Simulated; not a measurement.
# GaAs wire along [111], 24 atoms a period, H-terminated: bands under strain, part 2 of 3

Wanted: the relaxed geometry and the bands of the GaAs wire along [111], 24 atoms a period, H-terminated.

DFT PBE, plane waves, PAW; relaxation of a wire's period (the session's first sound run).

So far. Step 2 (The relaxed wire): The cell's length comes to 9.949 Å with spin left out.

## 3. The wire at its relaxed period

This step: DFT PBE, plane waves, PAW; bands of a perfect wire.

At the relaxed period the bands are computed along the axis; those that cross an energy going forward count the channels that a perfect wire would open there.

input.yaml

```yaml
crystal:
  lattice:
    - [15.479, 0.0, 0.0]
    - [0.0, 16.793, 0.0]
    - [0.0, 0.0, 9.949440237]
  atoms:
    - { symbol: Ga, position: [0.297404548, 0.501321255, 0.99656834] }
    - { symbol: Ga, position: [0.434254372, 0.719226522, 0.990308492] }
    - { symbol: As, position: [0.311211278, 0.505590622, 0.247613616] }
    - { symbol: As, position: [0.435341014, 0.303292395, 0.242334749] }
    - { symbol: As, position: [0.433287824, 0.703682429, 0.242390111] }
    - { symbol: As, position: [0.570924456, 0.503101693, 0.259472505] }
    - { symbol: H, position: [0.211380936, 0.688461943, 0.286744121] }
    - { symbol: H, position: [0.65072214, 0.692974631, 0.285063217] }
    - { symbol: H, position: [0.68993925, 0.337813788, 0.281570552] }
    - { symbol: H, position: [0.784928221, 0.477126866, 0.278240612] }
    - { symbol: H, position: [0.233400941, 0.462412647, 0.306647868] }
    - { symbol: H, position: [0.36117176, 0.257216917, 0.305286022] }
    - { symbol: H, position: [0.432168733, 0.787908155, 0.299546813] }
    - { symbol: H, position: [0.508250682, 0.254208477, 0.302040346] }
    - { symbol: Ga, position: [0.297313065, 0.645493111, 0.324963189] }
    - { symbol: Ga, position: [0.439720697, 0.439449897, 0.347168305] }
    - { symbol: Ga, position: [0.568930414, 0.644880842, 0.329891363] }
    - { symbol: Ga, position: [0.70515705, 0.426650913, 0.323656458] }
    - { symbol: As, position: [0.31383179, 0.63382232, 0.575654611] }
    - { symbol: As, position: [0.433790022, 0.425647199, 0.592800531] }
    - { symbol: As, position: [0.565947854, 0.631696022, 0.580942904] }
    - { symbol: As, position: [0.691087413, 0.43523107, 0.575732825] }
    - { symbol: H, position: [0.218978045, 0.413111, 0.614940573] }
    - { symbol: H, position: [0.302525394, 0.267704841, 0.611654813] }
    - { symbol: H, position: [0.5723044, 0.267017941, 0.618351432] }
    - { symbol: H, position: [0.78767651, 0.620007537, 0.620091364] }
    - { symbol: H, position: [0.231234403, 0.600182866, 0.635296019] }
    - { symbol: H, position: [0.307665786, 0.716053888, 0.638647744] }
    - { symbol: H, position: [0.564288682, 0.715394633, 0.639985968] }
    - { symbol: H, position: [0.770783126, 0.394010343, 0.63288496] }
    - { symbol: Ga, position: [0.294912323, 0.356627867, 0.657015439] }
    - { symbol: Ga, position: [0.439526421, 0.562215039, 0.680508159] }
    - { symbol: Ga, position: [0.56800121, 0.356359531, 0.66319843] }
    - { symbol: Ga, position: [0.704342781, 0.572878164, 0.65831737] }
    - { symbol: As, position: [0.309996522, 0.363619265, 0.909096001] }
    - { symbol: As, position: [0.42958193, 0.573824816, 0.926145196] }
    - { symbol: As, position: [0.557136548, 0.365304436, 0.914255422] }
    - { symbol: As, position: [0.685150933, 0.565510262, 0.909005098] }
    - { symbol: H, position: [0.211284448, 0.542478404, 0.951634936] }
    - { symbol: H, position: [0.346894175, 0.757577333, 0.944963851] }
    - { symbol: H, position: [0.435320564, 0.194127974, 0.953518116] }
    - { symbol: H, position: [0.525325594, 0.751453192, 0.948168398] }
    - { symbol: H, position: [0.231443904, 0.320574202, 0.966254265] }
    - { symbol: H, position: [0.636614643, 0.324774082, 0.973262611] }
    - { symbol: H, position: [0.694814341, 0.648264577, 0.968649128] }
    - { symbol: H, position: [0.765514474, 0.529341028, 0.971978599] }
    - { symbol: Ga, position: [0.43269999, 0.284229084, 0.991655124] }
    - { symbol: Ga, position: [0.555023669, 0.500964395, 0.013834385] }
kpoints:
  mp_grid: { grid: [1, 1, 9] }
  band_path: { path: ["Γ", Z], npoints: 90 }
scf:
  occupations: { method: fermi_dirac, width: 0.05 }
hamiltonian:
  xc: pbe
output:
  dos: { e_range: [-5, 4] }
  write_potential: true
  write_density: true
  volumetric_format: npy
```

Started as:

```console
dft run input.yaml --threads 4 --pin off --max-ram 16384MiB --backend cpu --events-out ev --progress --plain --runs-dir out
```

Numbers of over 12 decimals in the logs are rounded to 6 here.

The program printed:

```text
[...]
Crystal: 48 atoms, lattice volume = 2586.246 Å³
Basis set: ecut = 420 eV, 50571 PW (Γ)
Bands: 228, of which v1, the nominal top of the filled ones, is band 180 counted from 1 (179 counted from 0)
Symmetry: 1 space group operations
[...]
k-points: 5 of 9 (time reversal used)
[...]
SCF iter   1: F=—  HF=-104051.341386 eV  |F-HF|=—  |Δ(HF+E_count)|=         —  Δρ=1.61e-3  dr2=1.37e-1  ethr=1.77e-3  ⟨swp⟩=6.2  Hψ=4544  notcnv=0  defer=87
[...]
SCF iter   8: F=-104051.317395 eV  HF=-104051.317395 eV  |F-HF|=8.76e-8  |Δ(HF+E_count)|=   9.37e-7  Δρ=1.33e-6  dr2=5.42e-8  ethr=2.78e-11  ⟨swp⟩=13.2  Hψ=5517  notcnv=0
SCF 1 converged in 8 iterations: F = -104051.317395 eV  dr2 = 5.42e-8
[...]
NSCF: frozen V_eff on 91 k-points
WARN: pass on a band path, mesh or list of k-points: the 91 k-points are solved 12 at a time at the most, because the 14.40 GiB of host memory that the pass is priced against does not hold them all with the solver's workspace as planned. The pass can take longer, above all where fewer k-points are solved at a time than the run has threads. As a rule a larger memory budget leaves room for more at once. The budget is what a run with no `--max-ram-frac` typed is planned for, 0.8 of the host's memory or its container's limit. More memory there lifts it, and so does a share over 0.88 that is typed (of such a share the budget is ten elevenths): [rest of the remark cut]
WARN: The output density's exchange-correlation potential varies sharply where the density is thin. Do not read a vacuum level from v_tot or v_xc, or from such a field of the output density. On a cell that repeats whose density bears no net charge and no dipole along the vacuum's axis use v_es (v_loc + v_h of the components); under efield.dipole_correction with no amplitude use v_es + v_field, which holds any externa [...]
SCF converged after 8 iterations
Free energy (F): -104051.317395 eV
[...]
Internal energy: -104051.317395 eV  (E = F + TS)
E sigma→0 (E₀):  -104051.317395 eV
Fermi energy:    -1.217055 eV
[...]
--- Band table (eV; the first three rows and the last of 5) ---
  k-point 0: bands = [... 176 lower, -3.3320, -3.0469, -3.0457, -2.6133, 0.2890, 0.5074, 0.5081, 0.5640, ... 44 higher]
  k-point 1: bands = [... 176 lower, -3.3146, -3.0655, -3.0268, -2.6726, 0.2825, 0.4472, 0.5006, 0.6096, ... 44 higher]
  k-point 2: bands = [... 176 lower, -3.3035, -3.0770, -3.0223, -2.8391, 0.2802, 0.3569, 0.5013, 0.5734, ... 44 higher]
  k-point 4: bands = [... 176 lower, -3.3074, -3.1726, -3.1066, -3.0832, 0.2765, 0.2923, 0.4081, 0.5935, ... 44 higher]
```

It took 41 min on 4 threads of Arm Neoverse V1, shared host; peak memory 12 GiB; 2.7 h of CPU time.

This step gave:

| Quantity | Value |
| --- | --- |
| band gap | 2.890 eV |

The electronic bands at the labelled points (eV, zero at the Fermi level; v1 is the highest filled band, c1 the lowest empty one):

```tsv
point	v4	v3	v2	v1	c1	c2	c3	c4
Γ	-2.12	-1.83	-1.83	-1.40	1.51	1.72	1.73	1.78
halfway	-2.09	-1.86	-1.81	-1.68	1.50	1.55	1.71	1.78
Z	-2.09	-1.93	-1.93	-1.87	1.50	1.50	1.62	1.85
```

The gap is 2.89 eV, with spin left out.

The path shows an indirect gap of 2.89 eV (valence top at Γ, conduction bottom between Γ and Z). The least direct gap is 2.90 eV.

## 4. At a strained period, period over the relaxed period 0.96, k-mesh 1×1×7

This step: DFT PBE, plane waves, PAW; relaxation at a fixed period.

The period is set to 0.96 times the relaxed one and the atoms relax within it: strain changes bond lengths and angles, which shifts the bands against each other. Against the first PBE run of this kind, the mesh along the wire has 7 points against 9.

The cell differs from the one that the last finished run ended in (c 9.949 → 9.551 Å).

Edit input.yaml of step 3 so:

```diff
@@ -4,3 +4,3 @@
     - [0.0, 16.793, 0.0]
-    - [0.0, 0.0, 9.949440237]
+    - [0.0, 0.0, 9.5514626276]
   atoms:
@@ -55,3 +55,3 @@
 kpoints:
-  mp_grid: { grid: [1, 1, 9] }
+  mp_grid: { grid: [1, 1, 7] }
   band_path: { path: ["Γ", Z], npoints: 90 }
@@ -61,6 +61,6 @@
   xc: pbe
+relax:
+  max_steps: 40
+  f_tol: 0.02
 output:
-  dos: { e_range: [-5, 4] }
-  write_potential: true
-  write_density: true
-  volumetric_format: npy
+  stress: true
```

The program printed:

```text
Warning: output.stress: scf.convergence.dr2_threshold = 1e-7 eV (the SCF's general default) is looser than the 4.8e-9 eV advised for a printed stress (1e-10 eV for each atom of the cell: 48). What an SCF threshold leaves in a stress goes as its square root, and in the free energy as the threshold itself, and one threshold admits the most on a small cell: [figures from the program's tests cut] Every solve of this run  [...]
[...]
Crystal: 48 atoms, lattice volume = 2482.796 Å³
Basis set: ecut = 420 eV, 48465 PW (Γ), exchange–correlation on 216×240×128 points (8 copies of the dense FFT grid, shifted against one another)
Bands: 228, of which v1, the nominal top of the filled ones, is band 180 counted from 1 (179 counted from 0)
Symmetry: 1 space group operations
[...]
k-points: 4 of 7 (time reversal used)
[...]
SCF iter   1: F=—  HF=-104050.858413 eV  |F-HF|=—  |Δ(HF+E_count)|=         —  Δρ=1.64e-3  dr2=1.41e-1  ethr=1.77e-3  ⟨swp⟩=6.5  Hψ=3713  notcnv=0  defer=39
[...]
SCF iter   6: F=-104050.832401 eV  HF=-104050.832397 eV  |F-HF|=3.89e-6  |Δ(HF+E_count)|=   9.72e-5  Δρ=1.54e-5  dr2=4.64e-6  ethr=2.78e-9  ⟨swp⟩=3.0  Hψ=3600  notcnv=0
SCF 1 converged in 6 iterations: F = -104050.832401 eV  dr2 = 4.64e-6
[...]
relax step   1: F+E_penalty+E_count = -104050.83240113 eV  Δ(F+E_penalty+E_count) = +0.000e0 eV  max|allowed force component| = 5.243e-1 eV/Å  Δτ_max = 0.0000 Å  (6 SCF iters, dr2 threshold 1.00e-5 eV, accepted)
[...]
SCF iter   6: F=-104051.117902 eV  HF=-104051.117904 eV  |F-HF|=1.41e-6  |Δ(HF+E_count)|=   8.10e-7  Δρ=1.43e-5  dr2=7.27e-6  ethr=4.77e-9  ⟨swp⟩=4.0  Hψ=2908  notcnv=0
SCF 2 converged in 6 iterations: F = -104051.117902 eV  dr2 = 7.27e-6
relax step   2: F+E_penalty+E_count = -104051.11790227 eV  Δ(F+E_penalty+E_count) = -2.855e-1 eV  max|allowed force component| = 1.388e-1 eV/Å  Δτ_max = 0.1327 Å  (6 SCF iters, dr2 threshold 1.72e-5 eV, accepted)
SCF iter   1: F=—  HF=-104051.155388 eV  |F-HF|=—  |Δ(HF+E_count)|=         —  Δρ=2.29e-3  dr2=7.41e-2  ethr=2.54e-4  ⟨swp⟩=3.0  Hψ=1376  notcnv=0  defer=166
[...]
SCF iter   7: F=-104051.144136 eV  HF=-104051.144137 eV  |F-HF|=8.03e-8  |Δ(HF+E_count)|=   1.60e-7  Δρ=2.15e-6  dr2=1.70e-7  ethr=3.34e-10  ⟨swp⟩=4.0  Hψ=2816  notcnv=0
SCF 3 converged in 7 iterations: F = -104051.144136 eV  dr2 = 1.70e-7
relax step   3: F+E_penalty+E_count = -104051.14413646 eV  Δ(F+E_penalty+E_count) = -2.623e-2 eV  max|allowed force component| = 3.892e-2 eV/Å  Δτ_max = 0.0677 Å  (7 SCF iters, dr2 threshold 1.20e-6 eV, accepted)
SCF iter   1: F=—  HF=-104051.148758 eV  |F-HF|=—  |Δ(HF+E_count)|=         —  Δρ=6.63e-4  dr2=6.51e-3  ethr=1.84e-5  ⟨swp⟩=2.0  Hψ=1350  notcnv=0  defer=166
[...]
SCF iter   7: F=-104051.148050 eV  HF=-104051.148050 eV  |F-HF|=1.24e-9  |Δ(HF+E_count)|=   1.42e-8  Δρ=6.44e-7  dr2=9.87e-9  ethr=2.78e-11  ⟨swp⟩=4.0  Hψ=2844  notcnv=0
SCF 4 converged in 7 iterations: F = -104051.148050 eV  dr2 = 9.87e-9
relax step   4: F+E_penalty+E_count = -104051.14805012 eV  Δ(F+E_penalty+E_count) = -3.914e-3 eV  max|allowed force component| = 1.779e-2 eV/Å  Δτ_max = 0.0199 Å  (7 SCF iters, accepted)
[...]
the band table was solved once a step of the walk had ended and its energy, with any forces and stress, was formed, with the checks that follow a solve (4373 applications of the Hamiltonian). They found nothing against the state; the energy, forces and stress were not computed again (output.eigenvalues in the input reference)
[...]
SCF converged after 7 iterations
Free energy (F): -104051.148050 eV
[...]
Internal energy: -104051.148050 eV  (E = F + TS)
E sigma→0 (E₀):  -104051.148050 eV
Fermi energy:    -0.950850 eV
[...]
--- Forces (eV/Å), atoms counted from 1 ---
  atom   1  Ga    -0.00993779    -0.00460278     0.00552063
  atom   2  Ga    -0.00111393     0.00759628    -0.00848170
  atom   3  As    -0.01052184     0.00302748     0.00393049
  atom   4  As    -0.00264205     0.00426438     0.01778554
  atom   5  As    -0.01247911     0.01106453     0.01389170
  atom   6  As     0.00226733    -0.00001571    -0.00702040
  atom   7  H      0.00344413    -0.00255858     0.00904635
  atom   8  H     -0.00365888    -0.00046104     0.00167602
  atom   9  H     -0.00039882     0.00961614     0.00594531
  atom  10  H     -0.00641075    -0.00724006     0.00080693
  atom  11  H      0.00485241    -0.00025775    -0.00619992
  atom  12  H     -0.00103313     0.00678910    -0.00665782
  atom  13  H      0.00737386    -0.00769306    -0.00832836
  atom  14  H      0.00114174     0.00331635    -0.00687096
  atom  15  Ga    -0.00331813     0.00000477    -0.01274739
  atom  16  Ga    -0.00821666    -0.00667301    -0.00236692
  atom  17  Ga     0.00100342     0.01096059     0.00554959
  atom  18  Ga     0.00711391    -0.00277844    -0.00847977
  atom  19  As     0.00502604     0.00017861     0.01779425
  atom  20  As    -0.00120579    -0.00194135    -0.00701382
  atom  21  As     0.00792943     0.00764460     0.00397228
  atom  22  As     0.01580093     0.00531337     0.01386686
  atom  23  H      0.00845936    -0.00455959     0.00587890
  atom  24  H     -0.00302951     0.00907613     0.00082816
  atom  25  H      0.00143290     0.00333493     0.00166735
  atom  26  H     -0.00399856    -0.00174052     0.00906309
  atom  27  H      0.00229491    -0.00264543    -0.00687888
  atom  28  H      0.00636889    -0.00253002    -0.00665720
  atom  29  H     -0.00267946    -0.00409061    -0.00623094
  atom  30  H     -0.01033481    -0.00257876    -0.00830955
  atom  31  Ga    -0.00585169    -0.00471002    -0.00842174
  atom  32  Ga    -0.00169764     0.01052753    -0.00231029
  atom  33  Ga     0.00903774    -0.00630053     0.00550765
  atom  34  Ga     0.00173227     0.00293511    -0.01275897
  atom  35  As    -0.00332175    -0.01639299     0.01386681
  atom  36  As    -0.00117654     0.00195261    -0.00700009
  atom  37  As     0.00262410    -0.01074469     0.00400521
  atom  38  As    -0.00236832    -0.00444328     0.01779356
  atom  39  H      0.00218949    -0.00294989     0.00167584
  atom  40  H      0.00940093    -0.00194630     0.00083232
  atom  41  H      0.00047135     0.00419677     0.00903770
  atom  42  H     -0.00818004    -0.00513651     0.00591632
  atom  43  H      0.00289444     0.01023776    -0.00832513
  atom  44  H     -0.00216260     0.00437110    -0.00622472
  atom  45  H     -0.00344414    -0.00067182    -0.00688706
  atom  46  H     -0.00539207    -0.00424928    -0.00664851
  atom  47  Ga     0.00175111    -0.00274210    -0.01275694
  atom  48  Ga     0.00997276    -0.00374714    -0.00231052
  max |Σ_I F_I| component: 2.87e-5 eV/Å
--- Stress (GPa, compression-positive) ---
       -0.006236      -0.000031       0.000002
       -0.000031      -0.003855      -0.000226
        0.000002      -0.000226       0.515603
  P = ⅓ Tr σ = 0.1685 GPa (1.685 kbar)
--- Band table (eV) ---
  k-point 0: bands = [... 176 lower, -3.1761, -2.9387, -2.9376, -2.3797, 0.6638, 0.7194, 0.7211, 0.8132, ... 44 higher]
  k-point 1: bands = [... 176 lower, -3.1403, -2.9779, -2.8930, -2.4555, 0.6306, 0.6782, 0.6844, 0.8025, ... 44 higher]
  k-point 2: bands = [... 176 lower, -3.1460, -2.9891, -2.8800, -2.6778, 0.5763, 0.6063, 0.6678, 0.7764, ... 44 higher]
  k-point 3: bands = [... 176 lower, -3.1242, -2.9824, -2.9599, -2.9233, 0.5624, 0.5715, 0.6504, 0.7842, ... 44 higher]
--- Relaxed structure (4 steps of the walk, 4 accepted, 0 SCFs on fresh bases) ---
  F+E_penalty+E_count = -104051.14805012 eV   max|allowed force component| = 1.779e-2 eV/Å
  atoms:
    - { symbol: Ga, position: [0.295104, 0.500114, 0.992851] }
    - { symbol: Ga, position: [0.433527, 0.721734, 0.983310] }
    - { symbol: As, position: [0.308976, 0.506614, 0.251163] }
    - { symbol: As, position: [0.434243, 0.301182, 0.248041] }
    - { symbol: As, position: [0.431798, 0.706998, 0.243449] }
    - { symbol: As, position: [0.571951, 0.503785, 0.264633] }
    - { symbol: H, position: [0.209561, 0.689947, 0.276614] }
    - { symbol: H, position: [0.649349, 0.694503, 0.270954] }
    - { symbol: H, position: [0.690568, 0.337983, 0.269561] }
    - { symbol: H, position: [0.785917, 0.476970, 0.263635] }
    - { symbol: H, position: [0.233086, 0.463815, 0.319463] }
    - { symbol: H, position: [0.360168, 0.257822, 0.319307] }
    - { symbol: H, position: [0.431174, 0.789808, 0.309098] }
    - { symbol: H, position: [0.507375, 0.254405, 0.314742] }
    - { symbol: Ga, position: [0.294778, 0.647981, 0.323085] }
    - { symbol: Ga, position: [0.439384, 0.439814, 0.346056] }
    - { symbol: Ga, position: [0.568949, 0.647323, 0.326171] }
    - { symbol: Ga, position: [0.707867, 0.425973, 0.316669] }
    - { symbol: As, position: [0.312401, 0.635759, 0.581341] }
    - { symbol: As, position: [0.433913, 0.424486, 0.597962] }
    - { symbol: As, position: [0.568024, 0.632971, 0.584486] }
    - { symbol: As, position: [0.694941, 0.434769, 0.576804] }
    - { symbol: H, position: [0.218817, 0.412494, 0.602914] }
    - { symbol: H, position: [0.301902, 0.266974, 0.597080] }
    - { symbol: H, position: [0.574425, 0.267355, 0.604248] }
    - { symbol: H, position: [0.789980, 0.620725, 0.609970] }
    - { symbol: H, position: [0.231852, 0.600787, 0.647956] }
    - { symbol: H, position: [0.308734, 0.716557, 0.652647] }
    - { symbol: H, position: [0.565762, 0.714947, 0.652790] }
    - { symbol: H, position: [0.773058, 0.393858, 0.642447] }
    - { symbol: Ga, position: [0.292926, 0.354788, 0.650036] }
    - { symbol: Ga, position: [0.440036, 0.562303, 0.679396] }
    - { symbol: Ga, position: [0.570281, 0.355129, 0.659482] }
    - { symbol: Ga, position: [0.707946, 0.573666, 0.656446] }
    - { symbol: As, position: [0.307638, 0.360769, 0.910176] }
    - { symbol: As, position: [0.428426, 0.574307, 0.931309] }
    - { symbol: As, position: [0.557295, 0.363010, 0.917805] }
    - { symbol: As, position: [0.687683, 0.565690, 0.914698] }
    - { symbol: H, position: [0.210538, 0.540609, 0.937528] }
    - { symbol: H, position: [0.346532, 0.758448, 0.930361] }
    - { symbol: H, position: [0.434845, 0.191925, 0.943422] }
    - { symbol: H, position: [0.524835, 0.751879, 0.936121] }
    - { symbol: H, position: [0.230170, 0.318827, 0.975834] }
    - { symbol: H, position: [0.635460, 0.323824, 0.986064] }
    - { symbol: H, position: [0.695067, 0.647474, 0.981320] }
    - { symbol: H, position: [0.765451, 0.528243, 0.985987] }
    - { symbol: Ga, position: [0.431641, 0.280958, 0.989800] }
    - { symbol: Ga, position: [0.554850, 0.500517, 0.012719] }
```

Wall time 41 min (4 threads); peak memory 12 GiB; 2.7 h of CPU time.

Step by step:

```tsv
step	energy less that of the first step (eV)	largest force component (eV/Å)
1	0.0000	0.5243
2	-0.2855	0.1388
3	-0.3117	0.0389
4	-0.3156	0.0178
```

The atoms that moved most (Å):

```tsv
atom	dx	dy	dz	length
H10	0.015	-0.003	-0.140	0.140
H40	-0.006	0.015	-0.139	0.140
H24	-0.010	-0.012	-0.139	0.140
H39	-0.012	-0.031	-0.135	0.139
H8	-0.021	0.026	-0.135	0.139
H25	0.033	0.006	-0.135	0.139
H12	-0.016	0.010	0.134	0.135
H46	-0.001	-0.018	0.134	0.135
```

This step gave:

| Item | Value |
| --- | --- |
| band gap | 2.941 eV |

The electronic bands at the labelled points (eV, zero at the Fermi level; v1 is the highest filled band, c1 the lowest empty one):

```tsv
point	v4	v3	v2	v1	c1	c2	c3	c4
Γ	-2.23	-1.99	-1.99	-1.43	1.61	1.67	1.67	1.76
halfway	-2.19	-2.04	-1.93	-1.66	1.54	1.57	1.62	1.72
Z	-2.23	-2.03	-2.01	-2.01	1.52	1.52	1.60	1.75
```

The gap is 2.94 eV, against 2.89 eV under PBE at the relaxed period.

[end of part 2 of 3]

[Logs are printed without paths, hosts, clocks, repeated set-up lines and the standing remarks that a program may print on its own settings, such as how far it seeks lower states.]

[Hosts, paths, dates, database ids (printed as entryN), source tags and the programs' standing remarks are cut or masked in the printed files.]
